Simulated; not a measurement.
# The Sc2CO2 MXene monolayer under a gate

Aim: charge, voltage and capacitance of the Sc2CO2 MXene monolayer in a field-effect set-up.

Method: plane-wave DFT, PBE-D3(BJ), built-in PAW, in the first sound run; inputs show where later runs differ.

**1. The structure**

The cell holds 5 atoms: 2 O, 2 Sc and 1 C. Its edges and angles: a = 3.226 Å, b = 3.226 Å, c = 40.650 Å, α = 90.0°, β = 90.0°, γ = 120.0°. Vacuum lies along c.

Structure file:

```cif
data_structure
_symmetry_space_group_name_H-M 'P 1'
_symmetry_Int_Tables_number 1
_cell_length_a 3.2261
_cell_length_b 3.2261
_cell_length_c 40.6497
_cell_angle_alpha 90.000
_cell_angle_beta 90.000
_cell_angle_gamma 120.000
_cell_volume 366.39
loop_
_atom_site_label
_atom_site_type_symbol
_atom_site_fract_x
_atom_site_fract_y
_atom_site_fract_z
_atom_site_occupancy
O1 O 0.33333 0.66667 0.44035 1
Sc2 Sc 0.66667 0.33333 0.46869 1
C3 C 0.00000 0.00000 0.50000 1
Sc4 Sc 0.33333 0.66667 0.53131 1
O5 O 0.66667 0.33333 0.55965 1
```

**2. Relaxation**

The starting cell is a guess, so the in-plane lattice and the atoms are relaxed first, with the slab cut off from its images along the normal.

input.yaml reads:

```yaml
crystal:
  lattice:
    - [3.22608, 0.0, 0.0]
    - [-1.61304, 2.7938672346, 0.0]
    - [0.0, 0.0, 40.6496756124]
  atoms:
    - { symbol: O, position: [0.3333333333, 0.6666666667, 0.4403479174] }
    - { symbol: Sc, position: [0.6666666667, 0.3333333333, 0.4686854766] }
    - { symbol: C, position: [0.0, 0.0, 0.5] }
    - { symbol: Sc, position: [0.3333333333, 0.6666666667, 0.5313145234] }
    - { symbol: O, position: [0.6666666667, 0.3333333333, 0.5596520826] }
  periodic: [true, true, false]
kpoints:
  mp_grid: { grid: [12, 12, 1] }
hamiltonian:
  xc: pbe
  dispersion: d3bj
scf:
  occupations: { method: fermi_dirac, width: 0.05 }
  convergence: { dr2_threshold: 1.0e-09 }
relax:
  f_tol: 0.004
  max_steps: 90
  cell: {}
output:
  write_potential: true
  write_density: true
  volumetric_format: npy
```

The run is started by

```
$ dft run input.yaml --threads 4 --pin off --max-ram 16384MiB --backend cpu --events-out ev --progress --plain --runs-dir out
```

Numbers of over 12 decimals in the logs are rounded to 6 here.

Log:

```text
Warning: relax.cell: scf.convergence.dr2_threshold = 1e-9 eV is looser than the 2.2674413942e-10 eV advised for a relaxation that steers and ends on the stress (1e-10 eV for each atom of the cell: 5, times the square of relax.cell.stress_2d_tol = 0.05 N/m over 14.8 Å (the atoms' height at the walk's start and 5 Å past either face), 3.367e-2 GPa, over a crystal's default 0.05). What an SCF threshold leaves in a stress goes as its square root, and in the free energy as the threshold itself, and one threshold admits the most on a small cell: [figures from the program's tests cut] Set scf.convergence.dr2_threshold to 2.2674413942e-10 eV or tighter. [rest of the remark cut]
Engine: dft, aarch64-unknown-linux-gnu
Pseudopotentials: kind: paw
Pseudopotential: O, paw, valence charge 6, recommended cutoff 420 eV (normal), O.paw
Pseudopotential: Sc, paw, valence charge 11, recommended cutoff 420 eV (normal), Sc.paw
Pseudopotential: C, paw, valence charge 4, recommended cutoff 420 eV (normal), C.paw
Functional definition: PBE
  parameter kappa = 0.804
  parameter beta = 0.066725
  exchange = pbe_x(kappa = kappa, mu = beta*pi^2/3)
  correlation = pbe_c(beta = beta)
Crystal: 5 atoms, lattice volume = 366.385 Å³
Basis set: ecut = 420 eV, 7299 PW (Γ), exchange–correlation on 48×48×576 points (8 copies of the dense FFT grid, shifted against one another)
Bands: 24, of which v1, the nominal top of the filled ones, is band 19 counted from 1 (18 counted from 0)
Symmetry: 12 space group operations
Space group: P-3m1 (ITA 164), of the structure as read, at distance tolerance 7.2e-5 Å
k-points: 19 of 144
Non-local potential: O, projectors of the file, l = 0: 2, l = 1: 2, l = 2: 1
Non-local potential: Sc, projectors of the file, l = 0: 3, l = 1: 2, l = 2: 3, l = 3: 1
Non-local potential: C, projectors of the file, l = 0: 2, l = 1: 2, l = 2: 1
PAW form: soft (Blöchl's): semilocal exchange-correlation on the pseudo side does not see the compensation charge
PAW one-centre angular grid: O, 110 points (default); XC on 64 Gauss nodes
PAW one-centre angular grid: Sc, 590 points (default); XC on 64 Gauss nodes
PAW one-centre angular grid: C, 110 points (default); XC on 64 Gauss nodes
Initial density: superposition of atomic densities (neutral atoms: chi_scale 0, normalization atom), corrected by the library's trained network
Initial wavefunctions: pseudopotential atomic-orbital guess
Functional: x = pbe(κ = 0.804, μ = 0.219515), c = pbe(β = 0.066725)
SCF iter   1: F=—  HF=-5660.326588 eV  |F-HF|=—  |Δ(HF+E_count)|=         —  Δρ=4.56e-3  dr2=2.30e-1  ethr=1.77e-3  ⟨swp⟩=9.3  Hψ=2876  notcnv=0
preconditioner: auto → LDOS  [metal: Δε(μ)=0.033 eV  Ē_g=8.438 eV  σ=0.050 eV  W_gap=0.16  n_scr=24 (ndim 8)  ℏωp=9.1 eV  f_vac=0.807  D(μ)=5.13/eV (n_scr^D=20)  β→1.0]
SCF iter   2: F=—  HF=-5660.310464 eV  |F-HF|=—  |Δ(HF+E_count)|=   1.61e-2  Δρ=2.14e-3  dr2=4.69e-2  ethr=6.06e-4  ⟨swp⟩=2.6  Hψ=723  notcnv=0
SCF iter   3: F=—  HF=-5660.308011 eV  |F-HF|=—  |Δ(HF+E_count)|=   2.45e-3  Δρ=1.21e-3  dr2=1.32e-2  ethr=1.23e-4  ⟨swp⟩=2.2  Hψ=676  notcnv=0
SCF iter   4: F=—  HF=-5660.307369 eV  |F-HF|=—  |Δ(HF+E_count)|=   6.42e-4  Δρ=3.34e-4  dr2=4.48e-4  ethr=3.48e-5  ⟨swp⟩=2.2  Hψ=578  notcnv=0
SCF iter   5: F=—  HF=-5660.307467 eV  |F-HF|=—  |Δ(HF+E_count)|=   9.84e-5  Δρ=1.50e-4  dr2=9.58e-5  ethr=1.18e-6  ⟨swp⟩=3.6  Hψ=1065  notcnv=0
SCF iter   6: F=—  HF=-5660.307397 eV  |F-HF|=—  |Δ(HF+E_count)|=   7.03e-5  Δρ=5.29e-5  dr2=7.77e-6  ethr=2.52e-7  ⟨swp⟩=2.8  Hψ=894  notcnv=0
SCF iter   7: F=—  HF=-5660.307399 eV  |F-HF|=—  |Δ(HF+E_count)|=   1.42e-6  Δρ=1.19e-5  dr2=6.65e-7  ethr=2.04e-8  ⟨swp⟩=3.2  Hψ=1045  notcnv=0
SCF iter   8: F=—  HF=-5660.307400 eV  |F-HF|=—  |Δ(HF+E_count)|=   1.61e-6  Δρ=2.71e-6  dr2=2.87e-8  ethr=1.75e-9  ⟨swp⟩=3.2  Hψ=986  notcnv=0
SCF iter   9: F=—  HF=-5660.307400 eV  |F-HF|=—  |Δ(HF+E_count)|=   1.20e-7  Δρ=5.52e-7  dr2=1.58e-9  ethr=7.54e-11  ⟨swp⟩=3.7  Hψ=1139  notcnv=0
SCF iter  10: F=-5660.307400 eV  HF=-5660.307400 eV  |F-HF|=6.13e-10  |Δ(HF+E_count)|=   2.02e-8  Δρ=1.16e-7  dr2=3.65e-11  ethr=2.63e-12  ⟨swp⟩=11.3  Hψ=3495  notcnv=0
SCF 1 converged in 10 iterations: F = -5660.307400 eV  dr2 = 3.65e-11
  greatest PAW one-centre occupation: 0.998 electrons in one spin orbital (limit 2), on the Sc atom at site 3 (counted from 0), in its partial waves of l = 0
relax step   1: F+E_penalty+E_count = -5660.30740029 eV  Δ(F+E_penalty+E_count) = +0.000e0 eV  max|allowed force component| = 4.992e0 eV/Å  Δτ_max = 0.0000 Å  P = -0.273 N/m  Ω = 366.385 Å³  fix = [c, alpha, beta]  reactions: c -0.000 N/m  (10 SCF iters, accepted)
Crystal: 5 atoms, lattice volume = 372.756 Å³
Basis set: ecut = 420 eV, 7431 PW (Γ), exchange–correlation on 48×48×576 points (8 copies of the dense FFT grid, shifted against one another)
Initial density: handed on by an earlier stage of this run
Initial wavefunctions: those handed on with the density
SCF iter   1: F=—  HF=-5662.562922 eV  |F-HF|=—  |Δ(HF+E_count)|=         —  Δρ=2.56e-2  dr2=3.67e0  ethr=3.10e-3  ⟨swp⟩=16.5  Hψ=3457  notcnv=0
preconditioner: auto → LDOS  [metal: Δε(μ)=0.090 eV  Ē_g=9.315 eV  σ=0.050 eV  W_gap=0.41  n_scr=24 (ndim 8)  ℏωp=9.0 eV  f_vac=0.802  D(μ)=2.62/eV (n_scr^D=14)  β→1.0]
SCF iter   2: F=—  HF=-5662.061287 eV  |F-HF|=—  |Δ(HF+E_count)|=   5.02e-1  Δρ=1.49e-2  dr2=5.23e-1  ethr=3.10e-3  ⟨swp⟩=3.4  Hψ=1089  notcnv=0  defer=2
SCF iter   3: F=—  HF=-5661.969903 eV  |F-HF|=—  |Δ(HF+E_count)|=   9.14e-2  Δρ=4.93e-3  dr2=1.75e-1  ethr=1.38e-3  ⟨swp⟩=2.7  Hψ=1008  notcnv=0  defer=1
SCF iter   4: F=—  HF=-5661.954616 eV  |F-HF|=—  |Δ(HF+E_count)|=   1.53e-2  Δρ=2.34e-3  dr2=3.30e-2  ethr=4.60e-4  ⟨swp⟩=2.7  Hψ=730  notcnv=0  defer=1
SCF iter   5: F=—  HF=-5661.949375 eV  |F-HF|=—  |Δ(HF+E_count)|=   5.24e-3  Δρ=6.43e-4  dr2=1.61e-3  ethr=8.68e-5  ⟨swp⟩=2.6  Hψ=817  notcnv=0
SCF iter   6: F=—  HF=-5661.949642 eV  |F-HF|=—  |Δ(HF+E_count)|=   2.67e-4  Δρ=1.83e-4  dr2=1.98e-4  ethr=4.24e-6  ⟨swp⟩=3.3  Hψ=970  notcnv=0
SCF iter   7: F=—  HF=-5661.949638 eV  |F-HF|=—  |Δ(HF+E_count)|=   3.50e-6  Δρ=4.43e-5  dr2=7.57e-6  ethr=5.22e-7  ⟨swp⟩=3.1  Hψ=882  notcnv=0
SCF iter   8: F=—  HF=-5661.949731 eV  |F-HF|=—  |Δ(HF+E_count)|=   9.26e-5  Δρ=1.59e-5  dr2=7.18e-7  ethr=1.99e-8  ⟨swp⟩=3.1  Hψ=974  notcnv=0
SCF iter   9: F=—  HF=-5661.949729 eV  |F-HF|=—  |Δ(HF+E_count)|=   2.25e-6  Δρ=3.65e-6  dr2=3.45e-8  ethr=1.89e-9  ⟨swp⟩=3.2  Hψ=1016  notcnv=0
SCF iter  10: F=—  HF=-5661.949729 eV  |F-HF|=—  |Δ(HF+E_count)|=   1.07e-7  Δρ=7.34e-7  dr2=1.23e-9  ethr=9.07e-11  ⟨swp⟩=3.2  Hψ=980  notcnv=0
[...]
SCF iter   6: F=—  HF=-5662.113250 eV  |F-HF|=—  |Δ(HF+E_count)|=   4.04e-7  Δρ=8.42e-5  dr2=3.44e-5  ethr=1.07e-6  ⟨swp⟩=3.2  Hψ=861  notcnv=0
SCF iter   7: F=—  HF=-5662.113270 eV  |F-HF|=—  |Δ(HF+E_count)|=   1.96e-5  Δρ=1.98e-5  dr2=1.54e-6  ethr=9.05e-8  ⟨swp⟩=2.9  Hψ=853  notcnv=0
SCF iter   8: F=—  HF=-5662.113272 eV  |F-HF|=—  |Δ(HF+E_count)|=   1.95e-6  Δρ=5.71e-6  dr2=9.10e-8  ethr=4.06e-9  ⟨swp⟩=3.0  Hψ=946  notcnv=0
SCF iter   9: F=—  HF=-5662.113272 eV  |F-HF|=—  |Δ(HF+E_count)|=   1.14e-7  Δρ=1.27e-6  dr2=4.09e-9  ethr=2.39e-10  ⟨swp⟩=3.2  Hψ=994  notcnv=0
SCF iter  10: F=-5662.113272 eV  HF=-5662.113272 eV  |F-HF|=3.82e-9  |Δ(HF+E_count)|=   3.15e-8  Δρ=2.41e-7  dr2=1.36e-10  ethr=2.63e-12  ⟨swp⟩=11.3  Hψ=3549  notcnv=0
SCF 3 converged in 10 iterations: F = -5662.113272 eV  dr2 = 1.36e-10
relax step   3: F+E_penalty+E_count = -5662.11327183 eV  Δ(F+E_penalty+E_count) = -1.635e-1 eV  max|allowed force component| = 8.695e-1 eV/Å  Δτ_max = 0.0671 Å  P = -1.880 N/m  Ω = 369.687 Å³  energy of the carried Pulay correction = -1.688e-3 eV  fix = [c, alpha, beta]  reactions: c -0.000 N/m  (10 SCF iters, accepted)
[...]
relax step   4: F+E_penalty+E_count = -5662.20564922 eV  Δ(F+E_penalty+E_count) = -9.238e-2 eV  max|allowed force component| = 1.397e-1 eV/Å  Δτ_max = 0.1091 Å  P = +0.341 N/m  Ω = 362.202 Å³  energy of the carried Pulay correction = +2.161e-3 eV  fix = [c, alpha, beta]  reactions: c +0.000 N/m  (11 SCF iters, accepted)
[...]
relax step   5: F+E_penalty+E_count = -5662.20955581 eV  Δ(F+E_penalty+E_count) = -3.907e-3 eV  max|allowed force component| = 4.496e-2 eV/Å  Δτ_max = 0.0314 Å  P = -0.004 N/m  Ω = 362.068 Å³  energy of the carried Pulay correction = +2.230e-3 eV  fix = [c, alpha, beta]  reactions: c -0.000 N/m  (10 SCF iters, accepted)
[...]
relax step   6: F+E_penalty+E_count = -5662.20912345 eV  Δ(F+E_penalty+E_count) = +4.324e-4 eV  max|allowed force component| = 2.783e-2 eV/Å  Δτ_max = 0.0080 Å  P = -0.107 N/m  Ω = 363.050 Å³  energy of the carried Pulay correction = +1.721e-3 eV  fix = [c, alpha, beta]  reactions: c -0.000 N/m  (9 SCF iters, accepted)
[...]
relax step   7: F+E_penalty+E_count = -5662.20960760 eV  Δ(F+E_penalty+E_count) = -4.841e-4 eV  max|allowed force component| = 1.353e-3 eV/Å  Δτ_max = 0.0042 Å  P = +0.015 N/m  Ω = 362.429 Å³  energy of the carried Pulay correction = +2.043e-3 eV  fix = [c, alpha, beta]  reactions: c +0.000 N/m  (8 SCF iters, accepted)
Initial wavefunctions: pseudopotential atomic-orbital guess (no wavefunctions were taken with the density)
iter 1 solved again at ethr=7.68e-8 eV; its pass at ethr=3.10e-3 eV (dr2=2.92e-5 eV) is discarded
SCF iter   1: F=—  HF=-5662.207916 eV  |F-HF|=—  |Δ(HF+E_count)|=         —  Δρ=3.02e-5  dr2=5.01e-7  ethr=7.68e-8  ⟨swp⟩=5.9  Hψ=4830  notcnv=0
preconditioner: auto → LDOS  [metal: Δε(μ)=0.058 eV  Ē_g=9.087 eV  σ=0.050 eV  W_gap=0.26  n_scr=24 (ndim 8)  ℏωp=9.1 eV  f_vac=0.802  D(μ)=3.31/eV (n_scr^D=16)  β→1.0]
SCF iter   2: F=—  HF=-5662.207893 eV  |F-HF|=—  |Δ(HF+E_count)|=   2.30e-5  Δρ=1.20e-5  dr2=3.60e-7  ethr=1.32e-9  ⟨swp⟩=3.2  Hψ=1006  notcnv=0
SCF iter   3: F=—  HF=-5662.207893 eV  |F-HF|=—  |Δ(HF+E_count)|=   4.67e-8  Δρ=2.34e-6  dr2=2.45e-8  ethr=9.46e-10  ⟨swp⟩=2.6  Hψ=781  notcnv=0
SCF iter   4: F=—  HF=-5662.207893 eV  |F-HF|=—  |Δ(HF+E_count)|=   6.75e-8  Δρ=1.16e-6  dr2=7.60e-9  ethr=6.45e-11  ⟨swp⟩=3.2  Hψ=943  notcnv=0
SCF iter   5: F=—  HF=-5662.207893 eV  |F-HF|=—  |Δ(HF+E_count)|=   1.50e-8  Δρ=7.40e-7  dr2=3.45e-9  ethr=2.00e-11  ⟨swp⟩=2.1  Hψ=640  notcnv=0
SCF iter   6: F=-5662.207893 eV  HF=-5662.207893 eV  |F-HF|=8.75e-9  |Δ(HF+E_count)|=   1.72e-8  Δρ=2.25e-7  dr2=2.97e-10  ethr=2.63e-12  ⟨swp⟩=12.5  Hψ=3861  notcnv=0
SCF 8 converged in 6 iterations: F = -5662.207893 eV  dr2 = 2.97e-10
relax step   8: F+E_penalty+E_count = -5662.20789324 eV  Δ(F+E_penalty+E_count) = +1.714e-3 eV  max|allowed force component| = 1.262e-3 eV/Å  Δτ_max = 0.0000 Å  P = -0.038 N/m  Ω = 362.429 Å³  fix = [c, alpha, beta]  reactions: c -0.000 N/m  stress off target by 3.76e-2 N/m on what of the cell is left free  SCF on the basis re-selected at this cell (its energy is not comparable with the rows above)  (6 SCF iters)
basis re-selected at this cell: Δ(F+E_penalty+E_count) = +1.714e-3 eV, ΔP = -0.053 N/m vs the last step (what re-selecting the basis moved, of the pressure what is left beyond the Pulay correction that the steps carried, after the strain that the cell walked since its last selection, with what the two solves' SCF thresholds leave and, on support functions, any second-order correction that the steps lacked; it is no m [...]
WARN: The output density's exchange-correlation potential varies sharply where the density is thin. Do not read a vacuum level from v_tot or v_xc, or from such a field of the output density. On a cell that repeats whose density bears no net charge and no dipole along the vacuum's axis use v_es (v_loc + v_h of the components); under efield.dipole_correction with no amplitude use v_es + v_field, which holds any externa [...]
SCF converged after 6 iterations
Free energy (F): -5662.207893 eV
Harris-Foulkes:  -5662.207893 eV  (|F-HF|=8.75e-9)
Internal energy: -5662.182037 eV  (E = F + TS)
E sigma→0 (E₀):  -5662.194965 eV
Entropy (-TS):   -0.025857 eV (-5.171 meV/atom)
Fermi energy:    -6.527480 eV
--- Per-component energies (eV) ---
  E_band       = -878.287105
  E_kinetic    = 960.064871
  E_local      = -118902.564807  (includes V_loc(G=0)·N_el)
  E_nonlocal   = 282.635347
  E_hartree    = 58797.603532
  E_xc         = -405.795292
  E_vxc        = -508.058940  (∫ρ·V_xc dr)
  E_paw        = -2323.283477  (= ΣΔE_a)
  E_vpaw       = -305.576381  (= ΣTr[D̂ρ^β])
  E_aug_tail   = 0.004897  (compensation charges beyond the density's cutoff)
  E_ewald      = 55930.035891
  E_disp       = -0.882999  (pairwise vdW)
  E_smearing   = -0.025857  (= −TS)
  E_closure    = -0.000000  (closes the sum)
  Σ components = -5662.207893   (vs F -5662.207893, Δ=0.00e0)
--- Forces (eV/Å), atoms counted from 1 ---
  atom   1  O      0.00000000    -0.00000000    -0.00126185
  atom   2  Sc     0.00000000     0.00000000     0.00089951
  atom   3  C     -0.00000000     0.00000000     0.00000000
  atom   4  Sc     0.00000000    -0.00000000    -0.00089951
  atom   5  O      0.00000000     0.00000000     0.00126185
  max |Σ_I F_I| component: 9.25e-18 eV/Å
--- 2D stress c σ (N/m, compression-positive) ---
       -0.037623      -0.000000      -0.000000
       -0.000000      -0.037623      -0.000000
       -0.000000      -0.000000      -0.000000
  P = ½ c Tr σ = -0.0376 N/m
--- Band table (eV; the first three rows and the last of 19) ---
  k-point 0: bands = [... 15 lower, -9.5703, -9.2921, -6.7900, -4.7877, -4.7877, -2.3619, -2.3619, -2.0166, ... 1 higher]
  k-point 1: bands = [... 15 lower, -9.5246, -9.2223, -6.6725, -5.2407, -4.9516, -2.3888, -2.2713, -2.1862, ... 1 higher]
  k-point 2: bands = [... 15 lower, -9.4018, -9.0507, -6.4926, -6.2095, -5.3003, -2.6645, -2.2059, -2.0630, ... 1 higher]
  k-point 18: bands = [... 15 lower, -8.8693, -8.8693, -7.6375, -7.4661, -7.4661, -2.9022, -2.0959, -2.0445, ... 1 higher]
  the weakly bound empty levels are not read free of the cell's end (no_gap_told)
--- Relaxed structure (7 steps of the walk, 7 accepted, 1 SCFs on fresh bases) ---
  F+E_penalty+E_count = -5662.20789324 eV   max|allowed force component| = 1.262e-3 eV/Å   (the final SCF, on the basis selected at the relaxed cell)
  cell:  # Å, volume = 362.4289 Å³
    - [3.208615, 0, 0]
    - [-1.604307, 2.778742, 0]
    - [0, 0, 40.6496756124]
  atoms:
    - { symbol: O, position: [0.333333, 0.666667, 0.440001] }
    - { symbol: Sc, position: [0.666667, 0.333333, 0.458684] }
    - { symbol: C, position: [0, 0, 0.500000] }
    - { symbol: Sc, position: [0.333333, 0.666667, 0.541316] }
    - { symbol: O, position: [0.666667, 0.333333, 0.559999] }
```

It took 30 s on 4 threads of Arm Neoverse V1, shared host; peak memory 0.77 GiB; 1.9 min of CPU time.

The steps of the relaxation:

```csv
step,energy less that of the first step (eV),largest force component (eV/Å),volume (Å³)
1,0.0000,4.9922,366.39
2,-1.6423,1.6505,372.76
3,-1.8059,0.8695,369.69
4,-1.8982,0.1397,362.20
5,-1.9022,0.0450,362.07
6,-1.9017,0.0278,363.05
7,-1.9022,0.0014,362.43
8*,-1.9005,0.0013,362.43
```

Relaxation steps marked * repeat the geometry before them on a plane-wave basis chosen anew for their cell, so energy and pressure can jump there.

Forces are held to the 12 operations that the run works with; a distortion that breaks them can't arise in this run.

```
cell as run  before  after  change
      a (Å)   3.226  3.209  -0.5 %
      b (Å)   3.226  3.209  -0.5 %
```

The atoms that moved most (Å, along periodic axes as changes of fractional coordinates times the final cell, across vacuum about the mean position):

| atom | dx | dy | dz | length |
| --- | --- | --- | --- | --- |
| Sc4 | 0.000 | 0.000 | 0.407 | 0.407 |
| Sc2 | 0.000 | 0.000 | -0.407 | 0.407 |
| O5 | 0.000 | 0.000 | 0.014 | 0.014 |
| O1 | 0.000 | 0.000 | -0.014 | 0.014 |

The relaxed structure:

```xyz
5
Lattice="3.2086 0.0000 0.0000 -1.6043 2.7787 0.0000 0.0000 0.0000 40.6497" Properties=species:S:1:pos:R:3
O     0.0000    1.8525   17.8859
Sc    1.6043    0.9262   18.6454
C     0.0000    0.0000   20.3248
Sc    0.0000    1.8525   22.0043
O     1.6043    0.9262   22.7638
```

This step gave:

- energy at zero smearing: -5662.1950 eV

The lattice constant a goes from 3.226 to 3.209 Å.

(Part 1 of 3 ends here.)

[Logs are printed without paths, hosts, clocks, repeated set-up lines and the standing remarks that a program may print on its own settings, such as how far it seeks lower states.]

[Hosts, paths, dates, database ids (printed as entryN), source tags and the programs' standing remarks are cut or masked in the printed files.]

[Maps of the electrostatic potential energy from the program leave out the sawtooth potential of an applied field or a dipole correction, so their vacuum need not be flat; planar profiles and work functions include it.]
